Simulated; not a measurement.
# 4-layer F-CC-F chair (AA) in a perpendicular field

Wanted: the out-of-plane response of the 4-layer F-CC-F chair (AA). A positive field points along +c.

Method: plane-wave DFT, PBE-D3(BJ), built-in PAW (set soft_1); PAW set soft_1.

**1. The starting structure**

The cell holds 16 atoms: 8 F and 8 C. Cell: a = 2.508 Å, b = 2.508 Å, c = 72.567 Å, α = 90.0°, β = 90.0°, γ = 120.0°. Regions: layer 1: F-CC-F chair, 4 atoms (2 F and 2 C); layer 2: F-CC-F chair, 4 atoms (2 F and 2 C); layer 3: F-CC-F chair, 4 atoms (2 F and 2 C); layer 4: F-CC-F chair, 4 atoms (2 F and 2 C). Vacuum lies along c.

**2. Relaxation**

The starting cell is a guess, so the in-plane lattice and the atoms are relaxed first, with the slab cut off from its images along the normal.

Input file input.yaml:

```yaml
crystal:
  lattice:
    - [2.508, 0.0, 0.0]
    - [-1.254, 2.1719917127, 0.0]
    - [0.0, 0.0, 72.5666666684]
  atoms:
    - { symbol: F, position: [0.6666666667, 0.3333333333, 0.3569131833] }
    - { symbol: C, position: [0.6666666667, 0.3333333333, 0.3752411576] }
    - { symbol: C, position: [0.3333333333, 0.6666666667, 0.382223243] }
    - { symbol: F, position: [0.3333333333, 0.6666666667, 0.4005512173] }
    - { symbol: F, position: [0.6666666667, 0.3333333333, 0.4377583831] }
    - { symbol: C, position: [0.6666666667, 0.3333333333, 0.4560863574] }
    - { symbol: C, position: [0.3333333333, 0.6666666667, 0.4630684428] }
    - { symbol: F, position: [0.3333333333, 0.6666666667, 0.4813964171] }
    - { symbol: F, position: [0.6666666667, 0.3333333333, 0.5186035829] }
    - { symbol: C, position: [0.6666666667, 0.3333333333, 0.5369315572] }
    - { symbol: C, position: [0.3333333333, 0.6666666667, 0.5439136426] }
    - { symbol: F, position: [0.3333333333, 0.6666666667, 0.5622416169] }
    - { symbol: F, position: [0.6666666667, 0.3333333333, 0.5994487827] }
    - { symbol: C, position: [0.6666666667, 0.3333333333, 0.617776757] }
    - { symbol: C, position: [0.3333333333, 0.6666666667, 0.6247588424] }
    - { symbol: F, position: [0.3333333333, 0.6666666667, 0.6430868167] }
  periodic: [true, true, false]
kpoints:
  mp_grid: { grid: [18, 18, 1] }
hamiltonian:
  xc: pbe
  dispersion: d3bj
  pseudopotentials: { kind: paw, paw: { folder: soft_1 } }
scf:
  occupations: { method: fermi_dirac, width: 0.05 }
  convergence: { dr2_threshold: 1.0e-09 }
relax:
  f_tol: 0.004
  max_steps: 90
  cell: {}
output:
  write_potential: true
  write_density: true
  volumetric_format: npy
```

Command:

```bash
dft run input.yaml --threads 4 --pin off --max-ram 8192MiB --backend cpu --events-out ev --progress --plain --runs-dir out
```

Numbers of over 12 decimals in the logs are rounded to 6 here.

The log of the run:

```text
Warning: relax.cell: scf.convergence.dr2_threshold = 1e-9 eV is looser than the 1.69028170214e-10 eV advised for a relaxation that steers and ends on the stress (1e-10 eV for each atom of the cell: 16, times the square of relax.cell.stress_2d_tol = 0.05 N/m over 30.8 Å (the atoms' height at the walk's start and 5 Å past either face), 1.625e-2 GPa, over a crystal's default 0.05). What an SCF threshold leaves in a stress goes as its square root, and in the free energy as the threshold itself, and one threshold admits the most on a small cell: [figures from the program's tests cut] Set scf.convergence.dr2_threshold to 1.69028170214e-10 eV or tighter. [rest of the remark cut]
Engine: dft, x86_64-unknown-linux-gnu
Pseudopotentials: kind: paw
Pseudopotential: F, paw, valence charge 7, recommended cutoff 420 eV (normal), soft_1/F.paw
Pseudopotential: C, paw, valence charge 4, recommended cutoff 420 eV (normal), soft_1/C.paw
Functional definition: PBE
  parameter kappa = 0.804
  parameter beta = 0.066725
  exchange = pbe_x(kappa = kappa, mu = beta*pi^2/3)
  correlation = pbe_c(beta = beta)
Crystal: 16 atoms, lattice volume = 395.296 Å³
Basis set: ecut = 420 eV, 7725 PW (Γ), exchange–correlation on 36×36×972 points (8 copies of the dense FFT grid, shifted against one another)
Bands: 60, of which v1, the nominal top of the filled ones, is band 44 counted from 1 (43 counted from 0)
Symmetry: 12 space group operations
Space group: P-3m1 (ITA 164), of the structure as read, at distance tolerance 7.3e-5 Å
k-points: 37 of 324
Non-local potential: F, projectors of the file, l = 0: 2, l = 1: 2, l = 2: 1
Non-local potential: C, projectors of the file, l = 0: 2, l = 1: 2, l = 2: 1
PAW form: soft (Blöchl's): semilocal exchange-correlation on the pseudo side does not see the compensation charge
PAW one-centre angular grid: F, 110 points (default); XC on 64 Gauss nodes
PAW one-centre angular grid: C, 110 points (default); XC on 64 Gauss nodes
Initial density: superposition of atomic densities (neutral atoms: chi_scale 0, normalization atom)
Initial wavefunctions: pseudopotential atomic-orbital guess
Functional: x = pbe(κ = 0.804, μ = 0.219515), c = pbe(β = 0.066725)
SCF iter   1: F=—  HF=-8469.299817 eV  |F-HF|=—  |Δ(HF+E_count)|=         —  Δρ=7.81e-2  dr2=1.09e1  ethr=3.10e-3  ⟨swp⟩=10.4  Hψ=14015  notcnv=0  defer=91
preconditioner: auto → Resta (q_TF=auto, 2.124 Å⁻¹)  ε∞=1.8  [insulator: Δε(μ)=3.712 eV  Ē_g=19.800 eV  σ=0.050 eV  W_gap=1.00  n_scr=48 (ndim 8)  ℏωp=17.5 eV  f_vac=0.678  D(μ)=0.00/eV (n_scr^D=0)  ε∞_Penn≈1.8  vacuum switching on, ρ_ref=2.8e-2 e/Å³]
SCF iter   2: F=—  HF=-8466.272857 eV  |F-HF|=—  |Δ(HF+E_count)|=    3.03e0  Δρ=3.42e-2  dr2=1.91e0  ethr=3.10e-3  ⟨swp⟩=3.1  Hψ=4516  notcnv=0  defer=428
SCF iter   3: F=—  HF=-8465.932020 eV  |F-HF|=—  |Δ(HF+E_count)|=   3.41e-1  Δρ=1.37e-2  dr2=5.20e-1  ethr=2.17e-3  ⟨swp⟩=4.0  Hψ=4676  notcnv=0  defer=428
SCF iter   4: F=—  HF=-8465.816481 eV  |F-HF|=—  |Δ(HF+E_count)|=   1.16e-1  Δρ=2.31e-3  dr2=8.75e-3  ethr=5.91e-4  ⟨swp⟩=3.2  Hψ=4993  notcnv=0  defer=428
SCF iter   5: F=—  HF=-8465.819571 eV  |F-HF|=—  |Δ(HF+E_count)|=   3.09e-3  Δρ=4.48e-4  dr2=5.21e-4  ethr=9.95e-6  ⟨swp⟩=3.2  Hψ=4761  notcnv=0  defer=428
SCF iter   6: F=—  HF=-8465.819625 eV  |F-HF|=—  |Δ(HF+E_count)|=   5.41e-5  Δρ=2.68e-4  dr2=3.06e-4  ethr=5.92e-7  ⟨swp⟩=3.2  Hψ=4064  notcnv=0  defer=428
SCF iter   7: F=—  HF=-8465.819600 eV  |F-HF|=—  |Δ(HF+E_count)|=   2.49e-5  Δρ=8.65e-5  dr2=2.39e-5  ethr=3.48e-7  ⟨swp⟩=2.9  Hψ=3099  notcnv=0  defer=428
SCF iter   8: F=—  HF=-8465.819608 eV  |F-HF|=—  |Δ(HF+E_count)|=   8.12e-6  Δρ=1.89e-5  dr2=1.32e-6  ethr=2.72e-8  ⟨swp⟩=3.1  Hψ=4256  notcnv=0  defer=428
SCF iter   9: F=—  HF=-8465.819788 eV  |F-HF|=—  |Δ(HF+E_count)|=   1.79e-4  Δρ=6.46e-6  dr2=7.19e-8  ethr=1.50e-9  ⟨swp⟩=3.2  Hψ=4382  notcnv=0  defer=428
SCF iter  10: F=—  HF=-8465.819788 eV  |F-HF|=—  |Δ(HF+E_count)|=   7.89e-8  Δρ=1.71e-6  dr2=7.27e-9  ethr=8.18e-11  ⟨swp⟩=3.0  Hψ=4329  notcnv=0  defer=428
SCF iter  11: F=—  HF=-8465.819788 eV  |F-HF|=—  |Δ(HF+E_count)|=   2.46e-9  Δρ=7.53e-7  dr2=2.28e-9  ethr=1.14e-12  ⟨swp⟩=11.7  Hψ=17392  notcnv=0
SCF iter  12: F=-8465.819788 eV  HF=-8465.819788 eV  |F-HF|=1.16e-9  |Δ(HF+E_count)|=  8.55e-11  Δρ=1.90e-7  dr2=1.15e-10  ethr=1.14e-12  ⟨swp⟩=10.0  Hψ=14498  notcnv=0
SCF 1 converged in 12 iterations: F = -8465.819788 eV  dr2 = 1.15e-10
  greatest PAW one-centre occupation: 0.934 electrons in one spin orbital (limit 2), on the F atom at site 11 (counted from 0), in its partial waves of l = 0
relax step   1: F+E_penalty+E_count = -8465.81978779 eV  Δ(F+E_penalty+E_count) = +0.000e0 eV  max|allowed force component| = 1.794e0 eV/Å  Δτ_max = 0.0000 Å  P = +44.332 N/m  Ω = 395.296 Å³  fix = [c, alpha, beta]  reactions: c +0.000 N/m  (12 SCF iters, accepted)
Crystal: 16 atoms, lattice volume = 413.700 Å³
Basis set: ecut = 420 eV, 8277 PW (Γ), exchange–correlation on 36×36×972 points (8 copies of the dense FFT grid, shifted against one another)
Initial density: handed on by an earlier stage of this run
Initial wavefunctions: those handed on with the density
iter 1 solved again at ethr=1.86e-4 eV; its pass at ethr=3.10e-3 eV (dr2=1.64e-1 eV) is discarded
SCF iter   1: F=—  HF=-8466.486554 eV  |F-HF|=—  |Δ(HF+E_count)|=         —  Δρ=7.43e-3  dr2=1.67e-1  ethr=1.86e-4  ⟨swp⟩=5.6  Hψ=13144  notcnv=0  defer=47
preconditioner: auto → Resta (q_TF=auto, 2.108 Å⁻¹)  ε∞=1.8  [insulator: Δε(μ)=2.998 eV  Ē_g=18.933 eV  σ=0.050 eV  W_gap=1.00  n_scr=48 (ndim 8)  ℏωp=17.1 eV  f_vac=0.682  D(μ)=0.00/eV (n_scr^D=0)  ε∞_Penn≈1.8  vacuum switching on, ρ_ref=2.6e-2 e/Å³]
SCF iter   2: F=—  HF=-8466.439688 eV  |F-HF|=—  |Δ(HF+E_count)|=   4.69e-2  Δρ=3.35e-3  dr2=2.17e-2  ethr=1.86e-4  ⟨swp⟩=4.8  Hψ=4813  notcnv=0  defer=80
SCF iter   3: F=—  HF=-8466.438792 eV  |F-HF|=—  |Δ(HF+E_count)|=   8.97e-4  Δρ=1.30e-3  dr2=3.06e-3  ethr=2.46e-5  ⟨swp⟩=2.8  Hψ=4654  notcnv=0  defer=154
SCF iter   4: F=—  HF=-8466.438313 eV  |F-HF|=—  |Δ(HF+E_count)|=   4.79e-4  Δρ=3.86e-4  dr2=3.09e-4  ethr=3.47e-6  ⟨swp⟩=3.2  Hψ=4527  notcnv=0  defer=157
SCF iter   5: F=—  HF=-8466.438422 eV  |F-HF|=—  |Δ(HF+E_count)|=   1.09e-4  Δρ=9.84e-5  dr2=3.08e-5  ethr=3.51e-7  ⟨swp⟩=3.1  Hψ=4485  notcnv=0  defer=156
SCF iter   6: F=—  HF=-8466.438485 eV  |F-HF|=—  |Δ(HF+E_count)|=   6.35e-5  Δρ=4.10e-5  dr2=7.81e-6  ethr=3.50e-8  ⟨swp⟩=3.2  Hψ=4405  notcnv=0  defer=156
SCF iter   7: F=—  HF=-8466.438671 eV  |F-HF|=—  |Δ(HF+E_count)|=   1.85e-4  Δρ=1.12e-5  dr2=1.84e-7  ethr=8.88e-9  ⟨swp⟩=3.0  Hψ=3917  notcnv=0  defer=156
[...]
relax step  13: F+E_penalty+E_count = -8466.60324905 eV  Δ(F+E_penalty+E_count) = -1.798e-5 eV  max|allowed force component| = 1.445e-3 eV/Å  Δτ_max = 0.0049 Å  P = +0.002 N/m  Ω = 424.013 Å³  energy of the carried Pulay correction = -2.865e-3 eV  fix = [c, alpha, beta]  reactions: c +0.000 N/m  (9 SCF iters, accepted)
iter 1 solved again at ethr=1.51e-7 eV; its pass at ethr=3.10e-3 eV (dr2=1.33e-4 eV) is discarded
SCF iter   1: F=—  HF=-8466.605486 eV  |F-HF|=—  |Δ(HF+E_count)|=         —  Δρ=3.60e-5  dr2=5.75e-7  ethr=1.51e-7  ⟨swp⟩=6.8  Hψ=24631  notcnv=0  defer=3
preconditioner: auto → Resta (q_TF=auto, 2.099 Å⁻¹)  ε∞=1.8  [insulator: Δε(μ)=3.016 eV  Ē_g=18.445 eV  σ=0.050 eV  W_gap=1.00  n_scr=48 (ndim 8)  ℏωp=16.9 eV  f_vac=0.679  D(μ)=0.00/eV (n_scr^D=0)  ε∞_Penn≈1.8  vacuum switching on, ρ_ref=2.5e-2 e/Å³]
SCF iter   2: F=—  HF=-8466.606124 eV  |F-HF|=—  |Δ(HF+E_count)|=   6.38e-4  Δρ=1.65e-5  dr2=1.59e-7  ethr=6.53e-10  ⟨swp⟩=3.7  Hψ=5656  notcnv=0
SCF iter   3: F=—  HF=-8466.606242 eV  |F-HF|=—  |Δ(HF+E_count)|=   1.19e-4  Δρ=6.55e-6  dr2=3.71e-8  ethr=1.81e-10  ⟨swp⟩=3.5  Hψ=4851  notcnv=0
SCF iter   4: F=—  HF=-8466.606275 eV  |F-HF|=—  |Δ(HF+E_count)|=   3.28e-5  Δρ=9.94e-7  dr2=2.86e-9  ethr=4.21e-11  ⟨swp⟩=3.1  Hψ=4557  notcnv=0  defer=3
iter 5 met the thresholds in force, and the SCF goes on: an eigenvalue changes by 8.82 meV, over its tolerance of 1.33 meV (output.eigenvalues, Limitations)
SCF iter   5: F=-8466.606277 eV  HF=-8466.606277 eV  |F-HF|=1.56e-7  |Δ(HF+E_count)|=   1.63e-6  Δρ=4.56e-7  dr2=8.39e-10  ethr=1.14e-12  ⟨swp⟩=24.1  Hψ=21078  notcnv=0
iter 6 met the thresholds in force, and the SCF goes on: an eigenvalue changes by 2.11 meV, over its tolerance of 1.08 meV (output.eigenvalues, Limitations)
SCF iter   6: F=-8466.606277 eV  HF=-8466.606277 eV  |F-HF|=2.03e-8  |Δ(HF+E_count)|=   1.37e-7  Δρ=1.22e-7  dr2=5.45e-11  ethr=1.00e-12  ⟨swp⟩=10.6  Hψ=15109  notcnv=0
Mixer restart at iter 6: flushing history
SCF iter   7: F=-8466.606277 eV  HF=-8466.606277 eV  |F-HF|=1.50e-9  |Δ(HF+E_count)|=   2.01e-8  Δρ=2.98e-7  dr2=6.69e-10  ethr=1.00e-12  ⟨swp⟩=9.4  Hψ=15373  notcnv=0
SCF 14 converged in 7 iterations: F = -8466.606277 eV  dr2 = 6.69e-10
relax step  14: F+E_penalty+E_count = -8466.60627680 eV  Δ(F+E_penalty+E_count) = -3.028e-3 eV  max|allowed force component| = 1.561e-3 eV/Å  Δτ_max = 0.0000 Å  P = +0.049 N/m  Ω = 424.013 Å³  fix = [c, alpha, beta]  reactions: c +0.000 N/m  stress off target by 4.90e-2 N/m on what of the cell is left free  SCF on the basis re-selected at this cell (its energy is not comparable with the rows above)  (7 SCF iters)
basis re-selected at this cell: Δ(F+E_penalty+E_count) = -3.028e-3 eV, ΔP = +0.047 N/m vs the last step (what re-selecting the basis moved, of the pressure what is left beyond the Pulay correction that the steps carried, after the strain that the cell walked since its last selection, with what the two solves' SCF thresholds leave and, on support functions, any second-order correction that the steps lacked; it is no m [...]
WARN: The output density's exchange-correlation potential varies sharply where the density is thin. Do not read a vacuum level from v_tot or v_xc, or from such a field of the output density. On a cell that repeats whose density bears no net charge and no dipole along the vacuum's axis use v_es (v_loc + v_h of the components); under efield.dipole_correction with no amplitude use v_es + v_field, which holds any externa [...]
SCF converged after 7 iterations
an eigenvalue changed by more than its tolerance at an iteration that met the thresholds in force, so the SCF went on 2 times, its first undamped step at iteration 6: the last check found none over its tolerance
Free energy (F): -8466.606277 eV
Harris-Foulkes:  -8466.606277 eV  (|F-HF|=1.50e-9)
Internal energy: -8466.606277 eV  (E = F + TS)
E sigma→0 (E₀):  -8466.606277 eV
Fermi energy:    -6.138086 eV
--- Per-component energies (eV) ---
  E_band       = -1529.700628
  E_kinetic    = 2276.615564
  E_local      = -1243966.423859  (includes V_loc(G=0)·N_el)
  E_nonlocal   = 880.115155
  E_hartree    = 620583.574697
  E_xc         = -986.509698
  E_vxc        = -1246.835581  (∫ρ·V_xc dr)
  E_paw        = -2435.964634  (= ΣΔE_a)
  E_vpaw       = -640.312157  (= ΣTr[D̂ρ^β])
  E_aug_tail   = 0.005916  (compensation charges beyond the density's cutoff)
  E_ewald      = 615183.327600
  E_disp       = -1.347017  (pairwise vdW)
  E_smearing   = -0.000000  (= −TS)
  E_closure    = 0.000000  (closes the sum)
  Σ components = -8466.606277   (vs F -8466.606277, Δ=0.00e0)
--- Forces (eV/Å), atoms counted from 1 ---
  atom   1  F     -0.00000000     0.00000000    -0.00023477
  atom   2  C      0.00000000    -0.00000000    -0.00156053
  atom   3  C      0.00000000     0.00000000     0.00145171
  atom   4  F      0.00000000    -0.00000000     0.00042729
  atom   5  F      0.00000000     0.00000000    -0.00063190
  atom   6  C     -0.00000000    -0.00000000    -0.00075904
  atom   7  C      0.00000000     0.00000000     0.00099165
  atom   8  F      0.00000000    -0.00000000     0.00028353
  atom   9  F     -0.00000000     0.00000000    -0.00028353
  atom  10  C      0.00000000    -0.00000000    -0.00099165
  atom  11  C     -0.00000000     0.00000000     0.00075904
  atom  12  F      0.00000000    -0.00000000     0.00063190
  atom  13  F     -0.00000000     0.00000000    -0.00042729
  atom  14  C      0.00000000    -0.00000000    -0.00145171
  atom  15  C     -0.00000000     0.00000000     0.00156053
  atom  16  F      0.00000000    -0.00000000     0.00023477
  max |Σ_I F_I| component: 6.94e-17 eV/Å
--- 2D stress c σ (N/m, compression-positive) ---
        0.049018      -0.000000      -0.000000
       -0.000000       0.049018      -0.000000
       -0.000000      -0.000000       0.000000
  P = ½ c Tr σ = 0.0490 N/m
--- Band table (eV; the first three rows and the last of 37) ---
  k-point 0: bands = [... 40 lower, -7.7057, -7.7057, -7.7033, -7.7033, -4.6871, -4.5625, -4.3933, -4.2416, ... 12 higher]
  k-point 1: bands = [... 40 lower, -7.7919, -7.7874, -7.7828, -7.7801, -4.5093, -4.3844, -4.2140, -4.0603, ... 12 higher]
  k-point 2: bands = [... 40 lower, -7.9929, -7.9872, -7.9814, -7.9775, -4.0906, -3.9697, -3.8034, -3.6519, ... 12 higher]
  k-point 36: bands = [... 40 lower, -10.7674, -10.7299, -10.6870, -10.6538, 1.1748, 1.1748, 1.2034, 1.2034, ... 12 higher]
  ° read free of the cell's end (the report's vacuum.weakly_bound_levels)
--- Relaxed structure (12 steps of the walk, 12 accepted, 2 SCFs on fresh bases) ---
  F+E_penalty+E_count = -8466.60627680 eV   max|allowed force component| = 1.561e-3 eV/Å   (the final SCF, on the basis selected at the relaxed cell)
  cell:  # Å, volume = 424.0131 Å³
    - [2.597501, 0.0, 0]
    - [-1.298750, 2.249502, 0]
    - [0, 0, 72.5666666684]
  atoms:
    - { symbol: F, position: [0.666667, 0.333333, 0.355000] }
    - { symbol: C, position: [0.666667, 0.333333, 0.373911] }
    - { symbol: C, position: [0.333333, 0.666667, 0.380689] }
    - { symbol: F, position: [0.333333, 0.666667, 0.399596] }
    - { symbol: F, position: [0.666667, 0.333333, 0.436828] }
    - { symbol: C, position: [0.666667, 0.333333, 0.455734] }
    - { symbol: C, position: [0.333333, 0.666667, 0.462511] }
    - { symbol: F, position: [0.333333, 0.666667, 0.481417] }
    - { symbol: F, position: [0.666667, 0.333333, 0.518583] }
    - { symbol: C, position: [0.666667, 0.333333, 0.537489] }
    - { symbol: C, position: [0.333333, 0.666667, 0.544266] }
    - { symbol: F, position: [0.333333, 0.666667, 0.563172] }
    - { symbol: F, position: [0.666667, 0.333333, 0.600404] }
    - { symbol: C, position: [0.666667, 0.333333, 0.619311] }
    - { symbol: C, position: [0.333333, 0.666667, 0.626089] }
    - { symbol: F, position: [0.333333, 0.666667, 0.645000] }
```

The job ended after 3.7 min (4 threads of Intel Xeon Platinum 8375C at 2.90GHz (Ice Lake), shared host; peak memory 1.5 GiB; 14 min of CPU time).

Step by step:

```tsv
step	energy less that of the first step (eV)	largest force component (eV/Å)	volume (Å³)
1	0.0000	1.7941	395.30
2	-0.6189	0.8521	413.70
3	-0.7170	0.1588	420.66
4	-0.7176	0.0230	422.59
5	-0.7186	0.0068	422.14
6	-0.7188	0.0046	422.05
7	-0.7191	0.0145	421.94
8	-0.7190	0.0095	421.97
9	-0.7190	0.0016	422.02
10*	-0.7841	0.0039	422.02
11	-0.7840	0.0192	423.57
12	-0.7834	0.0004	424.02
13	-0.7835	0.0014	424.01
14*	-0.7865	0.0016	424.01
```

Relaxation steps marked * repeat the geometry before them on a plane-wave basis chosen anew for their cell, so energy and pressure can jump there.

The run keeps the 12 symmetry operations that it works with, so distortions that break them were not tested.

```tsv
cell as run	before	after	change
a (Å)	2.508	2.598	+3.6 %
b (Å)	2.508	2.598	+3.6 %
```

The atoms that moved most (Å, along periodic axes as changes of fractional coordinates times the final cell, across vacuum about the mean position):

```tsv
atom	dx	dy	dz	length
F16	0.000	0.000	0.139	0.139
F1	0.000	0.000	-0.139	0.139
C3	0.000	0.000	-0.111	0.111
C14	0.000	0.000	0.111	0.111
C15	0.000	0.000	0.097	0.097
C2	0.000	0.000	-0.097	0.097
F4	0.000	0.000	-0.069	0.069
F13	0.000	0.000	0.069	0.069
```

The relaxed structure:

```cif
data_structure
_symmetry_space_group_name_H-M 'P 1'
_symmetry_Int_Tables_number 1
_cell_length_a 2.5975
_cell_length_b 2.5975
_cell_length_c 72.5667
_cell_angle_alpha 90.000
_cell_angle_beta 90.000
_cell_angle_gamma 120.000
_cell_volume 424.01
loop_
_atom_site_label
_atom_site_type_symbol
_atom_site_fract_x
_atom_site_fract_y
_atom_site_fract_z
_atom_site_occupancy
F1 F 0.66667 0.33333 0.35500 1
C2 C 0.66667 0.33333 0.37391 1
C3 C 0.33333 0.66667 0.38069 1
F4 F 0.33333 0.66667 0.39960 1
F5 F 0.66667 0.33333 0.43683 1
C6 C 0.66667 0.33333 0.45573 1
C7 C 0.33333 0.66667 0.46251 1
F8 F 0.33333 0.66667 0.48142 1
F9 F 0.66667 0.33333 0.51858 1
C10 C 0.66667 0.33333 0.53749 1
C11 C 0.33333 0.66667 0.54427 1
F12 F 0.33333 0.66667 0.56317 1
F13 F 0.66667 0.33333 0.60040 1
C14 C 0.66667 0.33333 0.61931 1
C15 C 0.33333 0.66667 0.62609 1
F16 F 0.33333 0.66667 0.64500 1
```

This step gave:

```yaml
gap_on_the_k_mesh: 3.016 eV
```

The lattice constant a goes from 2.508 to 2.598 Å.

(Continued in part 2 of 2.)

[Logs are printed without paths, hosts, clocks, repeated set-up lines and the standing remarks that a program may print on its own settings, such as how far it seeks lower states.]

[Hosts, paths, dates, database ids (printed as entryN), source tags and the programs' standing remarks are cut or masked in the printed files.]

[Maps of the electrostatic potential energy from the program leave out the sawtooth potential of an applied field or a dipole correction, so their vacuum need not be flat; planar profiles and work functions include it.]
